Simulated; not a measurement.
# Pb3Se2S (Se on 67 % of the S sites, one arrangement): spectral function in the small cell's zone, part 2 of 2

Wanted: the spectral function A(k,E) of Pb3Se2S (Se on 67 % of the S sites, one arrangement) along the parent's path. Spin–orbit coupling is left out of the bands unless a step names it.

DFT, PBE, plane-wave PAW, default files, scalar-relativistic.

So far: The starting structure; Unfolding onto the small cell.

The structure was built from a prototype and need not be the compound's stable phase.

### 2. Unfolding onto the small cell (continued)

Shapes are the site's partial DOS without matrix elements, which overweights lines from ligand s bands. The intensity by emission energy less the core level's binding energy, zero at the valence-band maximum; read off at these points; 7 of 10 lines; values in % of the unpolarised maximum:

| emission energy less the core level's binding energy (eV) | Se K-beta valence | Se K-beta valence, E along x | Se K-beta valence, E along y | Se K-beta valence, E along z | Se L3-N1 | S K-beta | S K-beta, E along x |
| --- | --- | --- | --- | --- | --- | --- | --- |
| -18.0 | 1.56 | 1.55 | 1.55 | 1.58 | 4.77 | 0.488 | 0.499 |
| -17.0 | 1.88 | 1.87 | 1.87 | 1.91 | 7.33 | 0.814 | 0.840 |
| -16.0 | 2.06 | 2.05 | 2.05 | 2.09 | 10.4 | 0.656 | 0.676 |
| -15.0 | 2.27 | 2.26 | 2.26 | 2.30 | 18.2 | 0.566 | 0.578 |
| -14.0 | 2.69 | 2.67 | 2.67 | 2.72 | 41.1 | 0.677 | 0.691 |
| -13.0 | 3.33 | 3.31 | 3.31 | 3.37 | 88.6 | 0.942 | 0.964 |
| -12.0 | 4.17 | 4.14 | 4.14 | 4.24 | 83.3 | 1.07 | 1.10 |
| -11.0 | 5.57 | 5.52 | 5.52 | 5.66 | 34.8 | 1.40 | 1.44 |
| -10.0 | 8.27 | 8.18 | 8.18 | 8.44 | 16.7 | 2.48 | 2.56 |
| -9.0 | 13.0 | 12.9 | 12.9 | 13.3 | 12.2 | 6.91 | 7.21 |
| -8.0 | 17.1 | 16.9 | 16.9 | 17.5 | 14.2 | 12.1 | 12.6 |
| -7.0 | 18.2 | 18.0 | 18.0 | 18.5 | 11.0 | 6.90 | 7.17 |
| -6.0 | 23.0 | 22.9 | 22.9 | 23.2 | 5.69 | 6.75 | 6.85 |
| -5.0 | 37.7 | 37.6 | 37.6 | 37.8 | 3.65 | 17.5 | 17.6 |
| -4.0 | 63.3 | 63.2 | 63.2 | 63.4 | 3.68 | 49.1 | 49.9 |
| -3.0 | 90.2 | 90.5 | 90.5 | 89.5 | 4.28 | 90.8 | 91.1 |
| -2.2 | 100.0 | 101 | 101 | 97.7 | 4.20 | 98.1 | 92.9 |
| -2.0 | 99.5 | 101 | 101 | 97.1 | 4.03 | 95.8 | 89.8 |
| -1.0 | 80.4 | 81.1 | 81.1 | 79.1 | 3.02 | 60.0 | 60.7 |
| 0.0 | 45.5 | 45.3 | 45.3 | 45.7 | 1.58 | 14.3 | 14.9 |
| 1.0 | 23.1 | 23.0 | 23.0 | 23.1 | 0.977 | 4.73 | 4.76 |

Sums over each group's atoms; left-over states aren't shared out by site. Site centres, by row:

| group | element | shell | occupied states | centre of occupied part (eV) | centre up to the window's top (eV) |
| --- | --- | --- | --- | --- | --- |
| Pb1 | Pb | 6s | 7.761 | -7.179 | -6.953 |
| Pb1 | Pb | 6p | 6.396 | -4.69 | 0.07252 |
| Pb1 | Pb | 5d | 39.99 | -16.81 | -16.8 |
| Pb3 | Pb | 6s | 3.887 | -7.224 | -7 |
| Pb3 | Pb | 6p | 3.179 | -4.643 | 0.1542 |
| Pb3 | Pb | 5d | 19.99 | -16.86 | -16.86 |
| Se7 | Se | 4s | 7.252 | -11.97 | -10.8 |
| Se7 | Se | 4p | 18.29 | -2.861 | -2.123 |
| S8 | S | 3s | 3.587 | -11.67 | -10.41 |
| S8 | S | 3p | 9.336 | -2.976 | -2.102 |

Window up to 4.1 eV. Shell moments, by row:

| element | shell | occupied states an atom | centre of occupied part (eV) | rms width of occupied part (eV) | centre up to the window's top (eV) | rms width up to the window's top (eV) |
| --- | --- | --- | --- | --- | --- | --- |
| Pb | 6s | 1.941 | -7.194 | 2.89 | -6.968 | 3.211 |
| Pb | 6p | 1.596 | -4.674 | 3.775 | 0.1002 | 4.22 |
| Pb | 5d | 9.997 | -16.83 | 0.6938 | -16.82 | 0.752 |
| Se | 4s | 1.813 | -11.97 | 2.255 | -10.8 | 4.422 |
| Se | 4p | 4.572 | -2.861 | 2.143 | -2.123 | 2.814 |
| S | 3s | 1.793 | -11.67 | 2.29 | -10.41 | 4.489 |
| S | 3p | 4.668 | -2.976 | 2.02 | -2.102 | 2.848 |

Recipe: projected DOS times atomic cross section and asymmetry factor (unpolarised light, 54.7° from the beam), occupied states only, Fermi edge at 300 K, a Lorentzian width of 0.1 eV growing by 0.08 eV per eV of binding energy, and a resolution of 0.2 eV. Curves are cut 10 eV under the photon energy, above any shell that the free atom's threshold puts out of reach, or at the lower edge of the window: 11.1 eV at 21.2 eV, 18.8 eV at 60 eV, 18.8 eV at 400 eV, 18.8 eV at 1486.7 eV and 18.8 eV at 5950 eV. Matrix elements of the solid and inelastic losses aren't modelled, nor non-dipole terms, which matter above 3 keV.

How the area divides among the shells (%):

| shell | 21.2 eV | 60 eV | 400 eV | 1486.7 eV | 5950 eV |
| --- | --- | --- | --- | --- | --- |
| Pb 6s | 5.8 | 0.1 | 3.2 | 2.2 | 4.9 |
| Pb 6p | 13.5 | 0.3 | 1.3 | 1.1 | 2.2 |
| Pb 5d | 0.0 | 97.1 | 67.3 | 86.2 | 84.1 |
| Se 4s | 0.0 | 0.4 | 5.8 | 3.1 | 4.3 |
| Se 4p | 63.5 | 0.5 | 11.5 | 5.1 | 3.1 |
| S 3s | 0.0 | 0.4 | 3.9 | 1.4 | 1.1 |
| S 3p | 17.1 | 1.1 | 7.1 | 1.0 | 0.2 |

Cross sections used, in Mb an electron:

| shell | 21.2 eV | 60 eV | 400 eV | 1486.7 eV | 5950 eV |
| --- | --- | --- | --- | --- | --- |
| Pb 6s | 0.31 | 0.020 | 0.0033 | 4.9e-4 | 4.6e-5 |
| Pb 6p | 0.99 | 0.053 | 0.0016 | 2.8e-4 | 2.4e-5 |
| Pb 5d | - | 2.6 | 0.014 | 0.0037 | 1.5e-4 |
| Se 4s | - | 0.091 | 0.0099 | 0.0011 | 6.6e-5 |
| Se 4p | 2.0 | 0.044 | 0.0076 | 6.9e-4 | 1.9e-5 |
| S 3s | - | 0.19 | 0.013 | 9.8e-4 | 3.4e-5 |
| S 3p | 1.1 | 0.18 | 0.0092 | 2.5e-4 | 2.5e-6 |

States with weight above 0.08 nearest the zero at Γ of the zone, within the window kept, -6.8 to 4.4 eV (levels that the program groups as degenerate share a row):

| E (eV) | weight, total |
| --- | --- |
| -6.23 | 0.98 |
| -2.67 | 0.09 |
| -2.05 | 0.81 |
| -2.01 | 0.99 |
| -1.95 | 0.91 |
| -1.88 | 0.19 |

States with weight above 0.08 nearest the zero at X of the zone, within the window kept, -6.8 to 4.4 eV (levels that the program groups as degenerate share a row):

| E (eV) | weight, total |
| --- | --- |
| -5.10 | 0.99 |
| -3.37 | 0.91 |
| -3.34 | 0.99 |
| -3.07 | 0.08 |
| 3.66 | 0.94 |

States with weight above 0.08 nearest the zero at U of the zone, within the window kept, -6.8 to 4.4 eV (levels that the program groups as degenerate share a row):

| E (eV) | weight, total |
| --- | --- |
| -4.70 | 0.98 |
| -2.91 | 0.17 |
| -2.83 | 0.82 |
| -2.48 | 0.93 |
| 3.32 | 0.83 |
| 3.79 | 0.24 |
| 4.09 | 0.82 |

States with weight above 0.08 nearest the zero at K of the zone, within the window kept, -6.8 to 4.4 eV (levels that the program groups as degenerate share a row):

| E (eV) | weight, total |
| --- | --- |
| -4.70 | 0.99 |
| -2.89 | 0.92 |
| -2.46 | 0.98 |
| 3.35 | 0.97 |
| 4.03 | 0.97 |
| 4.41 | 0.18 |

The largest force component on a free atom is 0.004 eV/Å, so the atoms are at rest for these settings too.

### 3. Another try

In this try the input is made faulty on purpose, to show what that does.

This step: DFT, PBE, plane-wave PAW, default files, scalar-relativistic; changed: crystal.lattice = [[5.71653956, -5.71653956, -11.43307912], [5.71653956, 11.43307912, 5.71653956], [5.71653956, -5.71653956, 11.43307912]], scf.max_iter = 75.

The cell differs from the one that the last finished run ended in (a 7.410 → 14.003 Å, b 7.410 → 14.003 Å, c 7.410 → 14.003 Å).

The input, input.yaml:

```yaml
crystal:
  lattice:
    - [5.71653956, -5.71653956, -11.43307912]
    - [5.71653956, 11.43307912, 5.71653956]
    - [5.71653956, -5.71653956, 11.43307912]
  atoms:
    - { symbol: Pb, position: [0.6731686445, 0.3463372889, 0.0] }
    - { symbol: Pb, position: [0.4934980222, -0.0130039556, 0.5] }
    - { symbol: Pb, position: [0.8333333333, 0.6666666667, 0.5] }
    - { symbol: Pb, position: [-0.0065019778, -0.0130039556, 0.0] }
    - { symbol: Pb, position: [0.3333333333, 0.6666666667, 0.0] }
    - { symbol: Pb, position: [0.1731686445, 0.3463372889, 0.5] }
    - { symbol: Se, position: [0.752072676, 0.0041453521, 0.25] }
    - { symbol: S, position: [0.5833333333, 0.6666666667, 0.75] }
    - { symbol: Se, position: [0.9145939906, 0.3291879813, 0.75] }
    - { symbol: S, position: [0.0833333333, 0.6666666667, 0.25] }
    - { symbol: Se, position: [0.4145939906, 0.3291879813, 0.25] }
    - { symbol: Se, position: [0.252072676, 0.0041453521, 0.75] }
kpoints:
  mp_grid: { grid: [4, 4, 4] }
scf:
  occupations: { method: fermi_dirac, width: 0.02 }
  n_extra_bands: 17
  max_iter: 75
hamiltonian:
  xc: pbe
  pseudopotentials: { kind: paw }
output:
  forces: true
  stress: true
  eigenstates:
    kpoints:
      - [0.0, 0.0, 0.0]
      - [-0.125, 0.25, -0.125]
      - [-0.25, 0.5, -0.25]
      - [-0.375, -0.25, -0.375]
      - [-0.5, 0.0, -0.5]
      - [0.4375, 0.125, -0.3125]
      # [... 11 more points ...]
      - [-0.25, 0.25, -0.25]
      - [-0.375, 0.125, -0.375]
    e_range: [-7.0, 6.0]
    unfold: { supercell_matrix: [[-2, 0, 1], [1, 0, 1], [0, 2, -1]] }
```

On the command line:

```bash
> dft run input.yaml --threads 8 --pin off --max-ram 12288MiB --backend cpu --events-out ev --progress --plain --runs-dir out
```

Numbers of over 12 decimals in the logs are rounded to 6 here.

Output:

```text
[...]
Crystal: 12 atoms, lattice volume = 2241.718 Å³
Basis set: ecut = 420 eV, 43975 PW (Γ), exchange–correlation on 192×192×192 points (8 copies of the dense FFT grid, shifted against one another)
Bands: 97, of which v1, the nominal top of the filled ones, is band 80 counted from 1 (79 counted from 0)
Symmetry: 8 space group operations
[...]
k-points: 24 of 64
[...]
SCF iter   1: F=—  HF=-95114.121557 eV  |F-HF|=—  |Δ(HF+E_count)|=         —  Δρ=2.96e-2  dr2=1.14e2  ethr=1.77e-3  ⟨swp⟩=7.2  Hψ=7279  notcnv=0
[...]
SCF iter  22: F=-95085.173601 eV  HF=-95085.173601 eV  |F-HF|=1.28e-8  |Δ(HF+E_count)|=   1.16e-7  Δρ=9.14e-7  dr2=8.06e-8  ethr=6.25e-11  ⟨swp⟩=6.4  Hψ=7970  notcnv=0
the search or the solves at the SCF's close seem to have found levels that the self-consistency loop had missed (the run counts 2). By its estimate they hold 2.58e-6 electrons. The energies and the density leave them out; if the run goes on with those levels, later outputs use occupations computed again with them
SCF 1 converged in 22 iterations: F = -95085.173601 eV  dr2 = 8.06e-8
[...]
NSCF: frozen V_eff on 19 k-points
SCF converged after 22 iterations
Free energy (F): -95085.173601 eV
[...]
Internal energy: -95085.122440 eV  (E = F + TS)
E sigma→0 (E₀):  -95085.148021 eV
Entropy (-TS):   -0.051161 eV (-4.263 meV/atom)
Fermi energy:    -2.707261 eV
[...]
--- Forces (eV/Å), atoms counted from 1 ---
  atom   1  Pb     0.00664216     0.00664216    -0.00000000
  atom   2  Pb    -0.00664216    -0.00664216    -0.00000000
  atom   3  Pb     0.00000000     0.00000000     0.00000000
  atom   4  Pb    -0.00664216    -0.00664216    -0.00000000
  atom   5  Pb     0.00000000    -0.00000000     0.00000000
  atom   6  Pb     0.00664216     0.00664216    -0.00000000
  atom   7  Se    -0.02174082    -0.02174082    -0.00000000
  atom   8  S      0.00000000    -0.00000000     0.00000000
  atom   9  Se     0.02174082     0.02174082    -0.00000000
  atom  10  S      0.00000000    -0.00000000     0.00000000
  atom  11  Se     0.02174082     0.02174082    -0.00000000
  atom  12  Se    -0.02174082    -0.02174082    -0.00000000
  max |Σ_I F_I| component: 3.47e-18 eV/Å
--- Stress (GPa, compression-positive) ---
       -0.795867       0.001110       0.000005
        0.001110      -0.795867      -0.000005
        0.000005      -0.000005      -0.794310
  P = ⅓ Tr σ = -0.7953 GPa (-7.953 kbar)
--- Band table (eV; the first three rows and the last of 24) ---
  k-point 0: bands = [... 76 lower, -2.7740, -2.7712, -2.7664, -2.7650, -2.6859, -2.6373, -2.6362, -2.6151, ... 13 higher]
  k-point 1: bands = [... 76 lower, -2.7796, -2.7795, -2.7782, -2.7738, -2.6574, -2.6351, -2.6283, -2.6059, ... 13 higher]
  k-point 2: bands = [... 76 lower, -2.7888, -2.7888, -2.7882, -2.7882, -2.6248, -2.6248, -2.6135, -2.6135, ... 13 higher]
  k-point 23: bands = [... 76 lower, -2.7830, -2.7722, -2.7714, -2.7687, -2.6571, -2.6505, -2.6449, -2.6064, ... 13 higher]
```

Run time: 97 s. Hardware: 8 threads of AMD EPYC 7B13 (Zen 3), shared host; peak memory 9.3 GiB.

Residual by cycle:

cycle, log10 residual and a bar from the least value:
```
        1        2.1 ##############################
        3        1.9 #############################
        5        1.7 #############################
        7        1.2 ###########################
        9        0.6 #########################
       11        1.2 ###########################
       12        0.3 ########################
       14       -1.6 ##################
       16       -2.7 ##############
       18       -3.3 ############
       20       -4.9 #######
       22       -7.1
```

The cycle converged. A setting was moved off its sound value on purpose, so this run is a test.

The fault put into the input: a lattice typed in bohr (crystal.lattice).

Side by side:

| quantity | this run | sound run | difference |
| --- | --- | --- | --- |
| free energy (eV) | -95085.17 | -95125.43 | 40.3 |
| energy at zero smearing (eV) | -95085.15 | -95125.43 | 40.3 |
| smearing term TS (eV) | 0.051161 | 3.406e-5 | 0.0511 |
| Fermi energy (eV) | -2.7073 | 9.0793 | -11.8 |
| pressure (GPa) | -0.79535 | 2.6618 | -3.46 |
| gap on the k-mesh (eV) | 0.077891 | 0.27629 | -0.198 |

The pressure changes sign: -0.795 GPa against 2.66 GPa.

### 4. Results

```
least gap of the main run, on its meshes and path                                                       : 0.28 eV
valence top among the solved points                                                                     : 0.00 eV, weight 0.96 at (0.00, 0.50, 0.00) of the small cell's zone
conduction bottom among the solved points                                                               : 0.28 eV, weight 0.98 at (0.50, 0.50, 0.50) of the small cell's zone
weight of the stored levels near the edges (6 eV each way at most) held by levels of under half a state : 13 %, in 5.5 levels a point
strongest listed peak within 13 eV of the zero, at 1486.7 eV                                            : 12.5 eV binding, led by Se 4s
strongest listed peak within 13 eV of the zero, at 21.2 eV                                              : 2.7 eV binding, mostly Se 4p
```

In Pb3Se2S (Se on 67 % of the S sites, one arrangement), 72 % of the unfolded weight of the stored levels near the edges (6 eV each way at most) lies in levels of weight 0.8 or more, which follow one band of the small cell, and 13 % in levels under 0.5; close or degenerate levels can share a band's weight without a visible splitting, and the cell has a gap of 0.28 eV. At 21.2 eV the valence spectrum has its highest listed peaks within 10.7 eV at 0.9 eV (Se 4p), 2.0 eV (Se 4p) and 2.7 eV (Se 4p). At 1486.7 eV the valence spectrum has its highest listed peaks within 13 eV at 0.9 eV (Se 4p), 2.0 eV (Se 4p), 2.7 eV (Se 4p), 8.2 eV (Pb 6s) and 12.5 eV (mixed, Se 4s leading), and the deeper Pb 5d line at 16.9 eV is higher still (without the spin–orbit splitting that a measurement shows). The shell named is the one with most of the intensity, cross sections included, not always the one with most states there. Semilocal functionals put filled localised shells such as Pb 5d too near the top of the filled states. The spectra rest on a 4×4×4 mesh, so closely spaced maxima can be ripples of the mesh. Spin–orbit coupling is left out, which matters for the heavy atoms here. Semilocal Kohn–Sham gaps are too small. Point labels of the unfolded spectra are those of the small cell's ideal zone; band tables of other cells use their own zones, and a strained cell shifts the points a little. One cell of 12 atoms and one direction of each star were sampled; over many such cells the split levels would merge into broadened bands.

[Logs are printed without paths, hosts, clocks, repeated set-up lines and the standing remarks that a program may print on its own settings, such as how far it seeks lower states.]

[Hosts, paths, dates, database ids (printed as entryN), source tags and the programs' standing remarks are cut or masked in the printed files.]

[Maps of the electrostatic potential energy from the program leave out the sawtooth potential of an applied field or a dipole correction, so their vacuum need not be flat; work functions include it.]
